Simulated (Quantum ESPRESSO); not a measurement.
# ZnH2 (invented, CdI2 type): deformation potentials from strained cells, part 2 of 3

Wanted: volume and shear deformation potentials of ZnH2 (invented, CdI2 type), with elastic constants from the same runs. The cell was relaxed beforehand at this level; its volume lies 35.0 % under that of the starting entry.

Quantum ESPRESSO 7.5; DFT PBEsol, scalar-relativistic, plane waves, GBRV ultrasoft pseudopotentials.

So far. Step 2 (Ground state): At this level the gap is 1.72 eV on the k-mesh of the self-consistent run, which can miss the band edges. Step 3 (Effective masses): The refined gap is 1.686 eV, 39 meV under the value on the ground-state mesh, which misses an extremum.

## (8) Ground state of the strained cell: along x, +1 %

A stretch along x gives the potentials and stresses for that axis.

The cell differs from the one that the last finished run ended in (a 2.711 → 2.766 Å, b 2.711 → 2.746 Å, c 4.220 → 4.262 Å, γ 120.0 → 120.2°).

relax.in reads:

```
 &control
    calculation='relax',
    prefix='x',
    outdir='./tmp',
    pseudo_dir='./pseudo',
    tprnfor=.true.,
    tstress=.true.,
    forc_conv_thr=1.5d-04,
    etot_conv_thr=1.0d-06,
    nstep=40,
 /
 &system
    ibrav=0,
    nat=3,
    ntyp=2,
    ecutwfc=45.0,
    ecutrho=270.0,
    occupations='fixed',
    nbnd=13,
 /
 &electrons
    conv_thr=1.0d-10,
    mixing_beta=0.7,
    electron_maxstep=100,
 /
 &ions
 /
ATOMIC_SPECIES
 Zn     65.3800  Zn.upf
 H       1.0080  H.upf
CELL_PARAMETERS angstrom
     2.766210427    0.000000000    0.000000000
    -1.383105214    2.371889606    0.000000000
     0.000000000    0.000000000    4.262202540
ATOMIC_POSITIONS crystal
 Zn     0.000000000   0.000000000   0.000000000
 H      0.333333333   0.666666667   0.231082418
 H      0.666666667   0.333333333   0.768917582
K_POINTS automatic
 9 9 4 0 0 0
```

Run with:

```sh
$ OMP_NUM_THREADS=1 mpirun -n 4 pw.x -nk 4 -in relax.in > relax.out
```

The log of the run:

```text
[banner, memory and clock lines left out]
Program PWSCF v.7.5

     Message from routine setup:
     using ibrav=0 with symmetry is DISCOURAGED, use correct ibrav instead

     G-vector sticks info

     bravais-lattice index     =            0
     lattice parameter (alat)  =       5.2274  a.u.
     unit-cell volume          =     188.7167 (a.u.)^3
     number of atoms/cell      =            3
     number of atomic types    =            2
     number of electrons       =        22.00
[...]
bfgs converged in   7 scf cycles and   6 bfgs steps
     (criteria: energy <  1.0E-06 Ry, force <  1.5E-04 Ry/Bohr)

     End of BFGS Geometry Optimization

     Final energy             =    -463.4817912112 Ry

     File ./tmp/x.bfgs deleted, as requested
Begin final coordinates

ATOMIC_POSITIONS (crystal)
[...]
H                0.3329432772        0.6658865555        0.2295227325
H                0.6670567228        0.3341134445        0.7704772675
End final coordinates

     XML data file, charge density, pseudopotentials, collected wavefunctions
[key lines of the parts left out:]
!    total energy              =    -463.48179121 Ry
convergence has been achieved in   5 iterations
```

It took 20 s on 4 MPI ranks of Intel Xeon Platinum 8375C at 2.90GHz (Ice Lake), shared host; peak memory 0.15 GiB; 78 s of CPU time.

Step by step:

| step | energy less that of the first step (eV) | largest force (eV/Å) |
| --- | --- | --- |
| 1 | 0.0000 | 0.0324 |
| 2 | 0.0000 | 0.0293 |
| 3 | -0.0001 | 0.0258 |
| 4 | -0.0001 | 0.0207 |
| 5 | -0.0002 | 0.0129 |
| 6 | -0.0002 | 0.0017 |
| 7 | -0.0002 | 0.0010 |

Final coordinates:

```
CELL_PARAMETERS angstrom
2.76621 0.00000 0.00000
-1.38311 2.37189 0.00000
0.00000 0.00000 4.26220
ATOMIC_POSITIONS crystal
Zn 0.00000 0.00000 0.00000
H 0.33294 0.66589 0.22952
H 0.66706 0.33411 0.77048
```

From the first step to the last the energy fell by 0.000 eV, and the largest move was 0.007 Å (H3 and 1 other atom alike).

## (9) Strained cell: along x, +1 %

bands.in reads:

```
 &control
  verbosity = 'high'
    calculation='bands',
    prefix='x',
    outdir='./tmp',
    pseudo_dir='./pseudo',
 /
 &system
  nbnd = 17
    ibrav=0,
    nat=3,
    ntyp=2,
    ecutwfc=45.0,
    ecutrho=270.0,
    occupations='fixed',
 /
 &electrons
  diago_full_acc = .true.
  diago_thr_init = 1.0d-9
    conv_thr=1.0d-10,
    mixing_beta=0.7,
    electron_maxstep=100,
 /
 ATOMIC_SPECIES
 Zn     65.3800  Zn.upf
 H       1.0080  H.upf
CELL_PARAMETERS angstrom
     2.766210427    0.000000000    0.000000000
    -1.383105214    2.371889606    0.000000000
     0.000000000    0.000000000    4.262202540
ATOMIC_POSITIONS crystal
 Zn     0.000000000   0.000000000   0.000000000
 H      0.332943277   0.665886556   0.229522732
 H      0.667056723   0.334113444   0.770477268
K_POINTS crystal
 7
   0.333333333  0.333333333  0.000000000 1
  -0.440545951  0.440545951  0.418046815 1
   0.000000000 -0.440545951  0.418046815 1
  -0.440545951  0.000000000 -0.418046815 1
  -0.469560281  0.234780141  0.000000000 1
  -0.234780141 -0.234780141  0.000000000 1
  -0.234780141  0.469560281  0.000000000 1
```

Run with:

```sh
$ OMP_NUM_THREADS=1 mpirun -n 4 pw.x -nk 4 -in bands.in > bands.out
```

The log of the run:

```text
[banner, memory and clock lines left out]
Program PWSCF v.7.5

     Atomic positions and unit cell read from directory:
     ./tmp/x.save/

     Message from routine setup:
     using ibrav=0 with symmetry is DISCOURAGED, use correct ibrav instead

     G-vector sticks info

     bravais-lattice index     =            0
     lattice parameter (alat)  =       5.2274  a.u.
     unit-cell volume          =     188.7167 (a.u.)^3
     number of atoms/cell      =            3
     number of atomic types    =            2
     number of electrons       =        22.00
[...]
k =-0.4405 0.2569 0.2713 (   955 PWs)   bands (ev):

  -119.4483 -73.7834 -73.7790 -73.7693  -2.1088  -1.2438  -0.5989  -0.5140
[...]
21.6463

          k = 0.0000-0.5138 0.2713 (   956 PWs)   bands (ev):

[...]
21.6630

          k =-0.4405-0.2569-0.2713 (   955 PWs)   bands (ev):

[...]
21.6463

     [... levels at further points cut ...]
          k =-0.2348 0.4107 0.0000 (   962 PWs)   bands (ev):

  -119.4483 -73.7808 -73.7786 -73.7726  -1.6485  -1.4327  -0.9963  -0.7066
    -0.5375   0.8463   5.7365   9.6213  11.2802  13.2440  16.3028  17.3792
    21.0532

     XML data file, pseudopotentials, collected wavefunctions
```

It took 2.2 s on 4 MPI ranks; peak memory 0.15 GiB.

From the highest filled level of the list; bands 1 to 11 are filled. Levels at the listed points:

| k1 | k2 | k3 | band 9 (eV) | band 10 (eV) | band 11 (eV) | band 12 (eV) | band 13 (eV) | band 14 (eV) |
| --- | --- | --- | --- | --- | --- | --- | --- | --- |
| 0.3333 | 0.3333 | 0 | -6.287 | -1.718 | -1.709 | 1.619 | 7.52 | 7.551 |
| -0.4405 | 0.4405 | 0.418 | -5.998 | -4.765 | -0.9647 | 2.216 | 4.151 | 11.31 |
| 0 | -0.4405 | 0.418 | -5.992 | -4.711 | -0.8468 | 2.302 | 4.245 | 11.02 |
| -0.4405 | 0 | -0.418 | -5.998 | -4.765 | -0.9647 | 2.216 | 4.151 | 11.31 |
| -0.4696 | 0.2348 | 0 | -6.279 | -4.917 | -0.0523 | 3.925 | 5.516 | 7.467 |
| -0.2348 | -0.2348 | 0 | -6.274 | -4.89 | 0 | 3.885 | 5.544 | 7.508 |
| -0.2348 | 0.4696 | 0 | -6.274 | -4.89 | 0 | 3.885 | 5.544 | 7.508 |

## (10) Ground state of the strained cell: along x, -1 %

The same strain reversed: the difference of the two runs gives the linear term.

The cell differs from the one that the last finished run ended in (a 2.766 → 2.711 Å, b 2.746 → 2.732 Å, γ 120.2 → 119.8°).

Edit relax.in of step 8 so:

```diff
@@ -31,4 +31,4 @@
 CELL_PARAMETERS angstrom
-     2.766210427    0.000000000    0.000000000
-    -1.383105214    2.371889606    0.000000000
+     2.711433983    0.000000000    0.000000000
+    -1.355716992    2.371889606    0.000000000
      0.000000000    0.000000000    4.262202540
```

Run with:

```sh
$ OMP_NUM_THREADS=1 mpirun -n 4 pw.x -nk 4 -in relax.in > relax.out
```

The log of the run:

```text
[banner, memory and clock lines left out]
Program PWSCF v.7.5

     Message from routine setup:
     using ibrav=0 with symmetry is DISCOURAGED, use correct ibrav instead

     G-vector sticks info

     bravais-lattice index     =            0
     lattice parameter (alat)  =       5.1239  a.u.
     unit-cell volume          =     184.9798 (a.u.)^3
     number of atoms/cell      =            3
     number of atomic types    =            2
     number of electrons       =        22.00
[...]
bfgs converged in   7 scf cycles and   6 bfgs steps
     (criteria: energy <  1.0E-06 Ry, force <  1.5E-04 Ry/Bohr)

     End of BFGS Geometry Optimization

     Final energy             =    -463.4817609523 Ry

     File ./tmp/x.bfgs deleted, as requested
Begin final coordinates

ATOMIC_POSITIONS (crystal)
[...]
H                0.3336651205        0.6673302420        0.2326085278
H                0.6663348795        0.3326697580        0.7673914722
End final coordinates

     XML data file, charge density, pseudopotentials, collected wavefunctions
[key lines of the parts left out:]
!    total energy              =    -463.48176095 Ry
convergence has been achieved in   5 iterations
```

The job ended after 20 s (4 MPI ranks; peak memory 0.15 GiB).

Step by step:

| step | energy less that of the first step (eV) | largest force (eV/Å) |
| --- | --- | --- |
| 1 | 0.0000 | 0.0321 |
| 2 | 0.0000 | 0.0289 |
| 3 | -0.0001 | 0.0254 |
| 4 | -0.0001 | 0.0202 |
| 5 | -0.0002 | 0.0123 |
| 6 | -0.0002 | 0.0016 |
| 7 | -0.0002 | 0.0014 |

The relaxed structure:

```
CELL_PARAMETERS angstrom
2.71143 0.00000 0.00000
-1.35572 2.37189 0.00000
0.00000 0.00000 4.26220
ATOMIC_POSITIONS crystal
Zn 0.00000 0.00000 0.00000
H 0.33367 0.66733 0.23261
H 0.66633 0.33267 0.76739
```

From the first step to the last the energy fell by 0.000 eV, and the largest move was 0.007 Å (H2 and 1 other atom alike).

## (11) Strained cell: along x, -1 %

Edit bands.in of step 9 so:

```diff
@@ -27,4 +27,4 @@
 CELL_PARAMETERS angstrom
-     2.766210427    0.000000000    0.000000000
-    -1.383105214    2.371889606    0.000000000
+     2.711433983    0.000000000    0.000000000
+    -1.355716992    2.371889606    0.000000000
      0.000000000    0.000000000    4.262202540
@@ -32,4 +32,4 @@
  Zn     0.000000000   0.000000000   0.000000000
- H      0.332943277   0.665886556   0.229522732
- H      0.667056723   0.334113444   0.770477268
+ H      0.333665120   0.667330242   0.232608528
+ H      0.666334880   0.332669758   0.767391472
 K_POINTS crystal
```

Run with:

```sh
$ OMP_NUM_THREADS=1 mpirun -n 4 pw.x -nk 4 -in bands.in > bands.out
```

The log of the run:

```text
[banner, memory and clock lines left out]
Program PWSCF v.7.5

     Atomic positions and unit cell read from directory:
     ./tmp/x.save/

     Message from routine setup:
     using ibrav=0 with symmetry is DISCOURAGED, use correct ibrav instead

     G-vector sticks info

     bravais-lattice index     =            0
     lattice parameter (alat)  =       5.1239  a.u.
     unit-cell volume          =     184.9798 (a.u.)^3
     number of atoms/cell      =            3
     number of atomic types    =            2
     number of electrons       =        22.00
[...]
k =-0.4405 0.2518 0.2659 (   931 PWs)   bands (ev):

  -119.2573 -73.5957 -73.5845 -73.5800  -1.9628  -1.0895  -0.4085  -0.3133
[...]
21.9401

          k = 0.0000-0.5036 0.2659 (   938 PWs)   bands (ev):

[...]
21.9339

          k =-0.4405-0.2518-0.2659 (   931 PWs)   bands (ev):

[...]
21.9401

     [... levels at further points cut ...]
          k =-0.2348 0.4026 0.0000 (   945 PWs)   bands (ev):

  -119.2574 -73.5917 -73.5846 -73.5831  -1.4813  -1.2959  -0.8249  -0.5214
    -0.3472   1.0413   5.9476  10.0351  11.5264  13.3485  16.6160  17.7412
    21.3741

     XML data file, pseudopotentials, collected wavefunctions
```

Wall time 1.8 s (4 MPI ranks); peak memory 0.15 GiB.

From the highest filled level of the list; bands 1 to 11 are filled. Levels at the listed points:

| k1 | k2 | k3 | band 9 (eV) | band 10 (eV) | band 11 (eV) | band 12 (eV) | band 13 (eV) | band 14 (eV) |
| --- | --- | --- | --- | --- | --- | --- | --- | --- |
| 0.3333 | 0.3333 | 0 | -6.354 | -1.72 | -1.713 | 1.706 | 7.466 | 7.495 |
| -0.4405 | 0.4405 | 0.418 | -6.047 | -4.807 | -0.8973 | 2.251 | 4.182 | 11.32 |
| 0 | -0.4405 | 0.418 | -6.053 | -4.864 | -1.015 | 2.159 | 4.084 | 11.63 |
| -0.4405 | 0 | -0.418 | -6.047 | -4.807 | -0.8973 | 2.251 | 4.182 | 11.32 |
| -0.4696 | 0.2348 | 0 | -6.344 | -4.933 | 0 | 3.997 | 5.547 | 7.387 |
| -0.2348 | -0.2348 | 0 | -6.35 | -4.961 | -0.0551 | 4.032 | 5.524 | 7.346 |
| -0.2348 | 0.4696 | 0 | -6.35 | -4.961 | -0.0551 | 4.032 | 5.524 | 7.346 |

## (12) Ground state of the strained cell: along z, +1 %

A stretch along z gives the potentials and stresses for that axis.

The cell differs from the one that the last finished run ended in (a 2.711 → 2.739 Å, b 2.732 → 2.739 Å, c 4.262 → 4.305 Å, γ 119.8 → 120.0°).

Edit relax.in of step 10 so:

```diff
@@ -31,5 +31,5 @@
 CELL_PARAMETERS angstrom
-     2.711433983    0.000000000    0.000000000
-    -1.355716992    2.371889606    0.000000000
-     0.000000000    0.000000000    4.262202540
+     2.738822205    0.000000000    0.000000000
+    -1.369411103    2.371889606    0.000000000
+     0.000000000    0.000000000    4.304824565
 ATOMIC_POSITIONS crystal
```

Run with:

```sh
$ OMP_NUM_THREADS=1 mpirun -n 4 pw.x -nk 4 -in relax.in > relax.out
```

The log of the run:

```text
[banner, memory and clock lines left out]
Program PWSCF v.7.5

     Message from routine setup:
     using ibrav=0 with symmetry is DISCOURAGED, use correct ibrav instead

     G-vector sticks info

     bravais-lattice index     =            0
     lattice parameter (alat)  =       5.1756  a.u.
     unit-cell volume          =     188.7167 (a.u.)^3
     number of atoms/cell      =            3
     number of atomic types    =            2
     number of electrons       =        22.00
[...]
bfgs converged in   7 scf cycles and   6 bfgs steps
     (criteria: energy <  1.0E-06 Ry, force <  1.5E-04 Ry/Bohr)

     End of BFGS Geometry Optimization

     Final energy             =    -463.4818649076 Ry

     File ./tmp/x.bfgs deleted, as requested
Begin final coordinates

ATOMIC_POSITIONS (crystal)
[...]
H                0.3333333330        0.6666666670        0.2288327882
H                0.6666666670        0.3333333330        0.7711672118
End final coordinates

     XML data file, charge density, pseudopotentials, collected wavefunctions
[key lines of the parts left out:]
!    total energy              =    -463.48186491 Ry
convergence has been achieved in   5 iterations
```

Run time: 11 s. Hardware: 4 MPI ranks; peak memory 0.15 GiB.

## (13) Strained cell: along z, +1 %

Edit bands.in of step 11 so:

```diff
@@ -27,9 +27,9 @@
 CELL_PARAMETERS angstrom
-     2.711433983    0.000000000    0.000000000
-    -1.355716992    2.371889606    0.000000000
-     0.000000000    0.000000000    4.262202540
+     2.738822205    0.000000000    0.000000000
+    -1.369411103    2.371889606    0.000000000
+     0.000000000    0.000000000    4.304824565
 ATOMIC_POSITIONS crystal
  Zn     0.000000000   0.000000000   0.000000000
- H      0.333665120   0.667330242   0.232608528
- H      0.666334880   0.332669758   0.767391472
+ H      0.333333333   0.666666667   0.228832788
+ H      0.666666667   0.333333333   0.771167212
 K_POINTS crystal
```

Run with:

```sh
$ OMP_NUM_THREADS=1 mpirun -n 4 pw.x -nk 4 -in bands.in > bands.out
```

The log of the run:

```text
[banner, memory and clock lines left out]
Program PWSCF v.7.5

     Atomic positions and unit cell read from directory:
     ./tmp/x.save/

     Message from routine setup:
     using ibrav=0 with symmetry is DISCOURAGED, use correct ibrav instead

     G-vector sticks info

     bravais-lattice index     =            0
     lattice parameter (alat)  =       5.1756  a.u.
     unit-cell volume          =     188.7167 (a.u.)^3
     number of atoms/cell      =            3
     number of atomic types    =            2
     number of electrons       =        22.00
[...]
k =-0.4405 0.2543 0.2660 (   955 PWs)   bands (ev):

  -119.4661 -73.8027 -73.7950 -73.7880  -2.1481  -1.2772  -0.6166  -0.5286
[...]
21.5062

          k = 0.0000-0.5087 0.2660 (   955 PWs)   bands (ev):

[...]
21.5062

          k =-0.4405-0.2543-0.2660 (   955 PWs)   bands (ev):

[...]
21.5062

     [... levels at further points cut ...]
          k =-0.2348 0.4067 0.0000 (   959 PWs)   bands (ev):

  -119.4661 -73.7992 -73.7950 -73.7911  -1.6792  -1.4714  -1.0247  -0.7272
    -0.5522   0.8441   5.7105   9.7350  11.2531  13.1503  16.2721  17.3699
    21.0778

     XML data file, pseudopotentials, collected wavefunctions
```

It took 1.8 s on 4 MPI ranks; peak memory 0.15 GiB.

From the highest filled level of the list; bands 1 to 11 are filled. Levels at the listed points:

| k1 | k2 | k3 | band 9 (eV) | band 10 (eV) | band 11 (eV) | band 12 (eV) | band 13 (eV) | band 14 (eV) |
| --- | --- | --- | --- | --- | --- | --- | --- | --- |
| 0.3333 | 0.3333 | 0 | -6.273 | -1.655 | -1.655 | 1.73 | 7.494 | 7.494 |
| -0.4405 | 0.4405 | 0.418 | -5.977 | -4.75 | -0.886 | 2.301 | 4.243 | 11.35 |
| 0 | -0.4405 | 0.418 | -5.977 | -4.75 | -0.886 | 2.301 | 4.243 | 11.35 |
| -0.4405 | 0 | -0.418 | -5.977 | -4.75 | -0.886 | 2.301 | 4.243 | 11.35 |
| -0.4696 | 0.2348 | 0 | -6.263 | -4.866 | 0 | 4.024 | 5.543 | 7.44 |
| -0.2348 | -0.2348 | 0 | -6.263 | -4.866 | 0 | 4.024 | 5.543 | 7.44 |
| -0.2348 | 0.4696 | 0 | -6.263 | -4.866 | 0 | 4.024 | 5.543 | 7.44 |

## (14) Ground state of the strained cell: along z, -1 %

The opposite sign, so that central differences cancel the even orders.

The cell differs from the one that the last finished run ended in (c 4.305 → 4.220 Å).

Edit relax.in of step 12 so:

```diff
@@ -33,3 +33,3 @@
     -1.369411103    2.371889606    0.000000000
-     0.000000000    0.000000000    4.304824565
+     0.000000000    0.000000000    4.219580515
 ATOMIC_POSITIONS crystal
```

Run with:

```sh
$ OMP_NUM_THREADS=1 mpirun -n 4 pw.x -nk 4 -in relax.in > relax.out
```

The log of the run:

```text
[banner, memory and clock lines left out]
Program PWSCF v.7.5

     Message from routine setup:
     using ibrav=0 with symmetry is DISCOURAGED, use correct ibrav instead

     G-vector sticks info

     bravais-lattice index     =            0
     lattice parameter (alat)  =       5.1756  a.u.
     unit-cell volume          =     184.9798 (a.u.)^3
     number of atoms/cell      =            3
     number of atomic types    =            2
     number of electrons       =        22.00
[...]
bfgs converged in   7 scf cycles and   6 bfgs steps
     (criteria: energy <  1.0E-06 Ry, force <  1.5E-04 Ry/Bohr)

     End of BFGS Geometry Optimization

     Final energy             =    -463.4818172496 Ry

     File ./tmp/x.bfgs deleted, as requested
Begin final coordinates

ATOMIC_POSITIONS (crystal)
[...]
H                0.3333333330        0.6666666670        0.2332853944
H                0.6666666670        0.3333333330        0.7667146056
End final coordinates

     XML data file, charge density, pseudopotentials, collected wavefunctions
[key lines of the parts left out:]
!    total energy              =    -463.48181725 Ry
convergence has been achieved in   5 iterations
```

It took 12 s on 4 MPI ranks; peak memory 0.15 GiB.

(Part 2 of 3 ends here.)

[Launcher and loader lines and one remark on files are left out of these logs.]

[Logs are printed without paths, hosts, clocks, repeated set-up lines and the standing remarks that a program may print on its own settings, such as how far it seeks lower states.]

[Hosts, paths, dates, database ids (printed as entryN), source tags and the programs' standing remarks are cut or masked in the printed files.]
